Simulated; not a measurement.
**The 2H-MoSSe monolayer between two gates**

How does the 2H-MoSSe monolayer take up charge from its gate?

Method: plane-wave DFT, PBE-D3(BJ), built-in PAW, in the first sound run; inputs show where later runs differ.

**1. Set-up**

The cell holds 3 atoms: 1 Se, 1 Mo and 1 S. Its edges and angles: a = 3.250 Å, b = 3.250 Å, c = 37.793 Å, α = 90.0°, β = 90.0°, γ = 120.0°. Vacuum lies along c.

**2. Relaxation**

The starting cell is a guess, so the in-plane lattice and the atoms are relaxed first, with the slab cut off from its images along the normal.

Input file input.yaml:

```yaml
crystal:
  lattice:
    - [3.25, 0.0, 0.0]
    - [-1.625, 2.8145825623, 0.0]
    - [0.0, 0.0, 37.7930713787]
  atoms:
    - { symbol: Se, position: [0.3333333333, 0.6666666667, 0.4551098752] }
    - { symbol: Mo, position: [0.0, 0.0, 0.5029605897] }
    - { symbol: S, position: [0.3333333333, 0.6666666667, 0.5448901248] }
  periodic: [true, true, false]
kpoints:
  mp_grid: { grid: [12, 12, 1] }
hamiltonian:
  xc: pbe
  dispersion: d3bj
scf:
  occupations: { method: fermi_dirac, width: 0.05 }
  convergence: { dr2_threshold: 1.0e-09 }
relax:
  f_tol: 0.004
  max_steps: 90
  cell: {}
output:
  write_potential: true
  write_density: true
  volumetric_format: npy
```

Run with:

```bash
dft run input.yaml --threads 4 --pin off --max-ram 6144MiB --backend cpu --events-out ev --progress --plain --runs-dir out
```

Numbers of over 12 decimals in the logs are rounded to 6 here.

The log of the run:

```text
Warning: relax.cell: scf.convergence.dr2_threshold = 1e-9 eV is looser than the 1.67247982531e-10 eV advised for a relaxation that steers and ends on the stress (1e-10 eV for each atom of the cell: 3, times the square of relax.cell.stress_2d_tol = 0.05 N/m over 13.4 Å (the atoms' height at the walk's start and 5 Å past either face), 3.733e-2 GPa, over a crystal's default 0.05). What an SCF threshold leaves in a stress goes as its square root, and in the free energy as the threshold itself, and one threshold admits the most on a small cell: [figures from the program's tests cut] Set scf.convergence.dr2_threshold to 1.67247982531e-10 eV or tighter. [rest of the remark cut]
Engine: dft, aarch64-unknown-linux-gnu
Pseudopotentials: kind: paw
Pseudopotential: Se, paw, valence charge 16, recommended cutoff 420 eV (normal), Se.paw
Pseudopotential: Mo, paw, valence charge 14, recommended cutoff 420 eV (normal), Mo.paw
Pseudopotential: S, paw, valence charge 6, recommended cutoff 420 eV (normal), S.paw
Functional definition: PBE
  parameter kappa = 0.804
  parameter beta = 0.066725
  exchange = pbe_x(kappa = kappa, mu = beta*pi^2/3)
  correlation = pbe_c(beta = beta)
Crystal: 3 atoms, lattice volume = 345.708 Å³
Basis set: ecut = 420 eV, 6895 PW (Γ), exchange–correlation on 48×48×512 points (8 copies of the dense FFT grid, shifted against one another)
Bands: 22, of which v1, the nominal top of the filled ones, is band 18 counted from 1 (17 counted from 0)
Symmetry: 6 space group operations
Space group: P3m1 (ITA 156), of the structure as read, at distance tolerance 7.0e-5 Å
k-points: 19 of 144 (time reversal used)
Non-local potential: Se, projectors of the file, l = 0: 2, l = 1: 2, l = 2: 3, l = 3: 1
Non-local potential: Mo, projectors of the file, l = 0: 3, l = 1: 2, l = 2: 2, l = 3: 1
Non-local potential: S, projectors of the file, l = 0: 2, l = 1: 2, l = 2: 2
PAW form: soft (Blöchl's): semilocal exchange-correlation on the pseudo side does not see the compensation charge
PAW one-centre angular grid: Se, 590 points (default); XC on 64 Gauss nodes
PAW one-centre angular grid: Mo, 590 points (default); XC on 64 Gauss nodes
PAW one-centre angular grid: S, 110 points (default); XC on 64 Gauss nodes
Initial density: superposition of atomic densities (neutral atoms: chi_scale 0, normalization atom), corrected by the library's trained network
Initial wavefunctions: pseudopotential atomic-orbital guess
Functional: x = pbe(κ = 0.804, μ = 0.219515), c = pbe(β = 0.066725)
SCF iter   1: F=—  HF=-11330.360256 eV  |F-HF|=—  |Δ(HF+E_count)|=         —  Δρ=3.05e-3  dr2=2.36e-1  ethr=1.77e-3  ⟨swp⟩=14.1  Hψ=3347  notcnv=0
preconditioner: auto → Resta (q_TF=auto, 1.871 Å⁻¹)  ε∞=2.3  [insulator: Δε(μ)=1.397 eV  Ē_g=7.530 eV  σ=0.050 eV  W_gap=1.00  n_scr=22 (ndim 8)  ℏωp=8.5 eV  f_vac=0.806  D(μ)=0.00/eV (n_scr^D=0)  ε∞_Penn≈2.3  vacuum switching on, ρ_ref=4.1e-3 e/Å³]
SCF iter   2: F=—  HF=-11330.433125 eV  |F-HF|=—  |Δ(HF+E_count)|=   7.29e-2  Δρ=5.62e-3  dr2=1.13e0  ethr=6.54e-4  ⟨swp⟩=4.4  Hψ=930  notcnv=0  recentre
SCF iter   3: F=—  HF=-11330.347356 eV  |F-HF|=—  |Δ(HF+E_count)|=   8.58e-2  Δρ=1.37e-3  dr2=4.93e-3  ethr=6.54e-4  ⟨swp⟩=3.3  Hψ=707  notcnv=0
SCF iter   4: F=—  HF=-11330.351659 eV  |F-HF|=—  |Δ(HF+E_count)|=   4.30e-3  Δρ=6.41e-4  dr2=3.97e-3  ethr=1.37e-5  ⟨swp⟩=4.1  Hψ=1193  notcnv=0
SCF iter   5: F=—  HF=-11330.351187 eV  |F-HF|=—  |Δ(HF+E_count)|=   4.72e-4  Δρ=2.27e-4  dr2=5.19e-4  ethr=1.10e-5  ⟨swp⟩=2.7  Hψ=505  notcnv=0
SCF iter   6: F=—  HF=-11330.351114 eV  |F-HF|=—  |Δ(HF+E_count)|=   7.34e-5  Δρ=1.38e-4  dr2=7.86e-5  ethr=1.44e-6  ⟨swp⟩=2.7  Hψ=685  notcnv=0
SCF iter   7: F=—  HF=-11330.351073 eV  |F-HF|=—  |Δ(HF+E_count)|=   4.10e-5  Δρ=2.13e-5  dr2=3.85e-6  ethr=2.18e-7  ⟨swp⟩=2.9  Hψ=866  notcnv=0
SCF iter   8: F=—  HF=-11330.351075 eV  |F-HF|=—  |Δ(HF+E_count)|=   1.75e-6  Δρ=6.27e-6  dr2=1.27e-7  ethr=1.07e-8  ⟨swp⟩=3.7  Hψ=940  notcnv=0
SCF iter   9: F=—  HF=-11330.351073 eV  |F-HF|=—  |Δ(HF+E_count)|=   1.16e-6  Δρ=1.32e-6  dr2=5.35e-9  ethr=3.53e-10  ⟨swp⟩=3.8  Hψ=948  notcnv=0
SCF iter  10: F=-11330.351073 eV  HF=-11330.351073 eV  |F-HF|=3.05e-9  |Δ(HF+E_count)|=   1.68e-8  Δρ=3.52e-7  dr2=3.28e-10  ethr=2.78e-12  ⟨swp⟩=13.8  Hψ=3628  notcnv=0
SCF 1 converged in 10 iterations: F = -11330.351073 eV  dr2 = 3.28e-10
  greatest PAW one-centre occupation: 1.000 electrons in one spin orbital (limit 2), on the Se atom at site 0 (counted from 0), in its partial waves of l = 2
relax step   1: F+E_penalty+E_count = -11330.35107339 eV  Δ(F+E_penalty+E_count) = +0.000e0 eV  max|allowed force component| = 1.534e0 eV/Å  Δτ_max = 0.0000 Å  P = -4.010 N/m  Ω = 345.708 Å³  fix = [c, alpha, beta]  reactions: c +0.000 N/m  (10 SCF iters, accepted)
Crystal: 3 atoms, lattice volume = 343.550 Å³
Basis set: ecut = 420 eV, 6859 PW (Γ), exchange–correlation on 48×48×512 points (8 copies of the dense FFT grid, shifted against one another)
Initial density: handed on by an earlier stage of this run
Initial wavefunctions: those handed on with the density
iter 1 solved again at ethr=4.59e-4 eV; its pass at ethr=3.10e-3 eV (dr2=1.65e-1 eV) is discarded
SCF iter   1: F=—  HF=-11330.327511 eV  |F-HF|=—  |Δ(HF+E_count)|=         —  Δρ=5.82e-3  dr2=1.68e-1  ethr=4.59e-4  ⟨swp⟩=2.2  Hψ=3466  notcnv=0
preconditioner: auto → Resta (q_TF=auto, 1.873 Å⁻¹)  ε∞=2.1  [insulator: Δε(μ)=1.109 eV  Ē_g=8.120 eV  σ=0.050 eV  W_gap=1.00  n_scr=22 (ndim 8)  ℏωp=8.5 eV  f_vac=0.817  D(μ)=0.00/eV (n_scr^D=0)  ε∞_Penn≈2.1  vacuum switching on, ρ_ref=4.8e-3 e/Å³]
SCF iter   2: F=—  HF=-11330.323834 eV  |F-HF|=—  |Δ(HF+E_count)|=   3.68e-3  Δρ=4.40e-3  dr2=1.71e-1  ethr=4.59e-4  ⟨swp⟩=3.7  Hψ=843  notcnv=0
SCF iter   3: F=—  HF=-11330.300061 eV  |F-HF|=—  |Δ(HF+E_count)|=   2.38e-2  Δρ=1.95e-3  dr2=1.14e-2  ethr=4.59e-4  ⟨swp⟩=2.6  Hψ=670  notcnv=0
SCF iter   4: F=—  HF=-11330.301469 eV  |F-HF|=—  |Δ(HF+E_count)|=   1.41e-3  Δρ=9.30e-4  dr2=1.67e-2  ethr=3.16e-5  ⟨swp⟩=3.4  Hψ=1049  notcnv=0
SCF iter   5: F=—  HF=-11330.299871 eV  |F-HF|=—  |Δ(HF+E_count)|=   1.60e-3  Δρ=3.34e-4  dr2=6.09e-4  ethr=3.16e-5  ⟨swp⟩=2.7  Hψ=593  notcnv=0
SCF iter   6: F=—  HF=-11330.299836 eV  |F-HF|=—  |Δ(HF+E_count)|=   3.55e-5  Δρ=1.13e-4  dr2=7.26e-5  ethr=1.69e-6  ⟨swp⟩=3.9  Hψ=971  notcnv=0
SCF iter   7: F=—  HF=-11330.299771 eV  |F-HF|=—  |Δ(HF+E_count)|=   6.51e-5  Δρ=2.58e-5  dr2=4.42e-6  ethr=2.02e-7  ⟨swp⟩=3.5  Hψ=951  notcnv=0
SCF iter   8: F=—  HF=-11330.299771 eV  |F-HF|=—  |Δ(HF+E_count)|=   2.08e-7  Δρ=6.05e-6  dr2=1.69e-7  ethr=1.23e-8  ⟨swp⟩=3.2  Hψ=805  notcnv=0
[...]
SCF iter   2: F=—  HF=-11330.490988 eV  |F-HF|=—  |Δ(HF+E_count)|=   1.15e-3  Δρ=2.71e-3  dr2=8.62e-2  ethr=1.84e-4  ⟨swp⟩=3.5  Hψ=787  notcnv=0
SCF iter   3: F=—  HF=-11330.481450 eV  |F-HF|=—  |Δ(HF+E_count)|=   9.54e-3  Δρ=1.37e-3  dr2=7.93e-3  ethr=1.84e-4  ⟨swp⟩=2.6  Hψ=614  notcnv=0
SCF iter   4: F=—  HF=-11330.482132 eV  |F-HF|=—  |Δ(HF+E_count)|=   6.82e-4  Δρ=8.24e-4  dr2=1.11e-2  ethr=2.20e-5  ⟨swp⟩=2.7  Hψ=886  notcnv=0
SCF iter   5: F=—  HF=-11330.481176 eV  |F-HF|=—  |Δ(HF+E_count)|=   9.56e-4  Δρ=3.03e-4  dr2=3.08e-4  ethr=2.20e-5  ⟨swp⟩=2.1  Hψ=500  notcnv=0
SCF iter   6: F=—  HF=-11330.481160 eV  |F-HF|=—  |Δ(HF+E_count)|=   1.59e-5  Δρ=1.14e-4  dr2=1.58e-4  ethr=8.57e-7  ⟨swp⟩=3.4  Hψ=921  notcnv=0
SCF iter   7: F=—  HF=-11330.481131 eV  |F-HF|=—  |Δ(HF+E_count)|=   2.92e-5  Δρ=3.63e-5  dr2=1.60e-5  ethr=4.39e-7  ⟨swp⟩=2.9  Hψ=914  notcnv=0
SCF iter   8: F=—  HF=-11330.481124 eV  |F-HF|=—  |Δ(HF+E_count)|=   7.10e-6  Δρ=7.14e-6  dr2=3.17e-7  ethr=4.45e-8  ⟨swp⟩=3.1  Hψ=823  notcnv=0
SCF iter   9: F=—  HF=-11330.481122 eV  |F-HF|=—  |Δ(HF+E_count)|=   1.74e-6  Δρ=1.42e-6  dr2=9.78e-9  ethr=8.80e-10  ⟨swp⟩=3.2  Hψ=846  notcnv=0
SCF iter  10: F=—  HF=-11330.481122 eV  |F-HF|=—  |Δ(HF+E_count)|=   3.80e-8  Δρ=5.50e-7  dr2=2.38e-9  ethr=2.72e-11  ⟨swp⟩=3.4  Hψ=932  notcnv=0
SCF iter  11: F=-11330.481122 eV  HF=-11330.481122 eV  |F-HF|=5.97e-10  |Δ(HF+E_count)|=   3.22e-9  Δρ=1.54e-7  dr2=1.77e-10  ethr=2.78e-12  ⟨swp⟩=12.5  Hψ=3288  notcnv=0
SCF 3 converged in 11 iterations: F = -11330.481122 eV  dr2 = 1.77e-10
relax step   3: F+E_penalty+E_count = -11330.48112249 eV  Δ(F+E_penalty+E_count) = -1.300e-1 eV  max|allowed force component| = 2.604e-1 eV/Å  Δτ_max = 0.0697 Å  P = -0.612 N/m  Ω = 339.401 Å³  energy of the carried Pulay correction = +1.194e-4 eV  fix = [c, alpha, beta]  reactions: c +0.000 N/m  (11 SCF iters, accepted)
[...]
relax step   4: F+E_penalty+E_count = -11330.48438383 eV  Δ(F+E_penalty+E_count) = -3.261e-3 eV  max|allowed force component| = 4.632e-2 eV/Å  Δτ_max = 0.0156 Å  P = +0.086 N/m  Ω = 338.693 Å³  energy of the carried Pulay correction = +1.329e-4 eV  fix = [c, alpha, beta]  reactions: c +0.000 N/m  (9 SCF iters, accepted)
[...]
relax step   5: F+E_penalty+E_count = -11330.48446226 eV  Δ(F+E_penalty+E_count) = -7.843e-5 eV  max|allowed force component| = 5.374e-3 eV/Å  Δτ_max = 0.0025 Å  P = -0.012 N/m  Ω = 338.770 Å³  energy of the carried Pulay correction = +1.314e-4 eV  fix = [c, alpha, beta]  reactions: c -0.000 N/m  (7 SCF iters, accepted)
[...]
relax step   6: F+E_penalty+E_count = -11330.48446377 eV  Δ(F+E_penalty+E_count) = -1.508e-6 eV  max|allowed force component| = 1.503e-4 eV/Å  Δτ_max = 0.0003 Å  P = -0.000 N/m  Ω = 338.758 Å³  energy of the carried Pulay correction = +1.317e-4 eV  fix = [c, alpha, beta]  reactions: c -0.000 N/m  (5 SCF iters, accepted)
Initial wavefunctions: pseudopotential atomic-orbital guess (no wavefunctions were taken with the density)
iter 1 solved again at ethr=1.24e-7 eV; its pass at ethr=3.10e-3 eV (dr2=4.45e-5 eV) is discarded
SCF iter   1: F=—  HF=-11330.484323 eV  |F-HF|=—  |Δ(HF+E_count)|=         —  Δρ=1.13e-5  dr2=6.38e-8  ethr=1.24e-7  ⟨swp⟩=6.6  Hψ=5548  notcnv=0
SCF iter   2: F=—  HF=-11330.484319 eV  |F-HF|=—  |Δ(HF+E_count)|=   3.19e-6  Δρ=5.65e-6  dr2=1.57e-8  ethr=1.77e-10  ⟨swp⟩=4.5  Hψ=1161  notcnv=0
SCF iter   3: F=—  HF=-11330.484319 eV  |F-HF|=—  |Δ(HF+E_count)|=   1.44e-8  Δρ=1.18e-6  dr2=1.19e-8  ethr=4.35e-11  ⟨swp⟩=2.8  Hψ=838  notcnv=0
SCF iter   4: F=—  HF=-11330.484319 eV  |F-HF|=—  |Δ(HF+E_count)|=  7.48e-10  Δρ=7.73e-7  dr2=1.31e-8  ethr=3.30e-11  ⟨swp⟩=3.0  Hψ=625  notcnv=0
SCF iter   5: F=—  HF=-11330.484319 eV  |F-HF|=—  |Δ(HF+E_count)|=  7.77e-10  Δρ=3.69e-7  dr2=2.05e-9  ethr=3.30e-11  ⟨swp⟩=1.7  Hψ=503  notcnv=0
SCF iter   6: F=-11330.484319 eV  HF=-11330.484319 eV  |F-HF|=3.46e-10  |Δ(HF+E_count)|=  1.31e-10  Δρ=1.49e-7  dr2=1.61e-10  ethr=2.78e-12  ⟨swp⟩=15.5  Hψ=3493  notcnv=0
SCF 7 converged in 6 iterations: F = -11330.484319 eV  dr2 = 1.61e-10
relax step   7: F+E_penalty+E_count = -11330.48431940 eV  Δ(F+E_penalty+E_count) = +1.444e-4 eV  max|allowed force component| = 1.414e-4 eV/Å  Δτ_max = 0.0000 Å  P = +0.001 N/m  Ω = 338.758 Å³  fix = [c, alpha, beta]  reactions: c +0.000 N/m  stress off target by 1.05e-3 N/m on what of the cell is left free  SCF on the basis re-selected at this cell (its energy is not comparable with the rows above)  (6 SCF iters)
basis re-selected at this cell: Δ(F+E_penalty+E_count) = +1.444e-4 eV, ΔP = +0.001 N/m vs the last step (what re-selecting the basis moved, of the pressure what is left beyond the Pulay correction that the steps carried, after the strain that the cell walked since its last selection, with what the two solves' SCF thresholds leave and, on support functions, any second-order correction that the steps lacked; it is no m [...]
WARN: The output density's exchange-correlation potential varies sharply where the density is thin. Do not read a vacuum level from v_tot or v_xc, or from such a field of the output density. On a cell that repeats whose density bears no net charge and no dipole along the vacuum's axis use v_es (v_loc + v_h of the components); under efield.dipole_correction with no amplitude use v_es + v_field, which holds any externa [...]
SCF converged after 6 iterations
Free energy (F): -11330.484319 eV
Harris-Foulkes:  -11330.484319 eV  (|F-HF|=3.46e-10)
Internal energy: -11330.484319 eV  (E = F + TS)
E sigma→0 (E₀):  -11330.484319 eV
Fermi energy:    -4.794185 eV
--- Per-component energies (eV) ---
  E_band       = -1096.499116
  E_kinetic    = 667.848109
  E_local      = -107551.821600  (includes V_loc(G=0)·N_el)
  E_nonlocal   = -424.494200
  E_hartree    = 53278.787789
  E_xc         = -385.671866
  E_vxc        = -415.801175  (∫ρ·V_xc dr)
  E_paw        = -5712.777399  (= ΣΔE_a)
  E_vpaw       = 70.194215  (= ΣTr[D̂ρ^β])
  E_aug_tail   = -0.000557  (compensation charges beyond the density's cutoff)
  E_ewald      = 48798.645610
  E_disp       = -1.000205  (pairwise vdW)
  E_smearing   = -0.000000  (= −TS)
  E_closure    = 0.000000  (closes the sum)
  Σ components = -11330.484319   (vs F -11330.484319, Δ=0.00e0)
--- Forces (eV/Å), atoms counted from 1 ---
  atom   1  Se     0.00000000    -0.00000000    -0.00007761
  atom   2  Mo    -0.00000000     0.00000000     0.00014068
  atom   3  S      0.00000000    -0.00000000    -0.00006518
  max |Σ_I F_I| component: 2.12e-6 eV/Å
--- 2D stress c σ (N/m, compression-positive) ---
        0.001055      -0.000000      -0.000000
       -0.000000       0.001055      -0.000000
       -0.000000      -0.000000       0.000000
  P = ½ c Tr σ = 0.0011 N/m
--- Band table (eV; the first three rows and the last of 19) ---
  k-point 0: bands = [... 14 lower, -7.6119, -6.7576, -6.7576, -5.7046, -2.7310, -2.7310, -2.3964, -2.3964]
  k-point 1: bands = [... 14 lower, -7.7963, -6.8954, -6.6983, -5.7300, -2.9159, -2.8034, -2.6504, -2.4537]
  k-point 2: bands = [... 14 lower, -7.8204, -7.1261, -6.7661, -5.9130, -3.4737, -2.9970, -2.9031, -2.1591]
  k-point 18: bands = [... 14 lower, -9.0791, -8.5581, -7.7731, -5.6177, -3.9462, -2.8066, -2.2309, -0.8730]
  the weakly bound empty levels are not read free of the cell's end (no_gap_told)
--- Relaxed structure (6 steps of the walk, 5 accepted, 1 SCFs on fresh bases) ---
  F+E_penalty+E_count = -11330.48431940 eV   max|allowed force component| = 1.414e-4 eV/Å   (the final SCF, on the basis selected at the relaxed cell)
  cell:  # Å, volume = 338.7583 Å³
    - [3.217167, 0, 0]
    - [-1.608583, 2.786148, 0]
    - [0, 0, 37.7930713787]
  atoms:
    - { symbol: Se, position: [0.333333, 0.666667, 0.457308] }
    - { symbol: Mo, position: [0, -3.700743415524894e-17, 0.502537] }
    - { symbol: S, position: [0.333333, 0.666667, 0.543116] }
```

Wall time 28 s (4 threads of Arm Neoverse V1, shared host); peak memory 0.68 GiB; 1.7 min of CPU time.

Relaxation path:

```
step  energy less that of the first step (eV)  largest force component (eV/Å)  volume (Å³)
   1                                   0.0000                          1.5340       345.71
   2                                   0.0513                          2.5502       343.55
   3                                  -0.1300                          0.2604       339.40
   4                                  -0.1333                          0.0463       338.69
   5                                  -0.1334                          0.0054       338.77
   6                                  -0.1334                          0.0001       338.76
  7*                                  -0.1332                          0.0001       338.76
```

Relaxation steps marked * repeat the geometry before them on a plane-wave basis chosen anew for their cell, so energy and pressure can jump there. Relaxation step 2 was tried and not accepted.

The run keeps the 6 symmetry operations that it works with, so distortions that break them were not tested.

```
cell as run  before  after  change
      a (Å)   3.250  3.217  -1.0 %
      b (Å)   3.250  3.217  -1.0 %
```

The atoms that moved most (Å, along periodic axes as changes of fractional coordinates times the final cell, across vacuum about the mean position):

```
atom     dx     dy      dz  length
 Se1  0.000  0.000   0.083   0.083
  S3  0.000  0.000  -0.067   0.067
 Mo2  0.000  0.000  -0.016   0.016
```

The relaxed structure:

```xyz
3
Lattice="3.2172 0.0000 0.0000 -1.6086 2.7861 0.0000 0.0000 0.0000 37.7931" Properties=species:S:1:pos:R:3
Se    0.0000    1.8574   17.2831
Mo    0.0000    0.0000   18.9924
S     0.0000    1.8574   20.5260
```

The lattice constant a goes from 3.250 to 3.217 Å.

[end of part 1 of 4]

[Logs are printed without paths, hosts, clocks, repeated set-up lines and the standing remarks that a program may print on its own settings, such as how far it seeks lower states.]

[Hosts, paths, dates, database ids (printed as entryN), source tags and the programs' standing remarks are cut or masked in the printed files.]

[Maps of the electrostatic potential energy from the program leave out the sawtooth potential of an applied field or a dipole correction, so their vacuum need not be flat; planar profiles and work functions include it.]
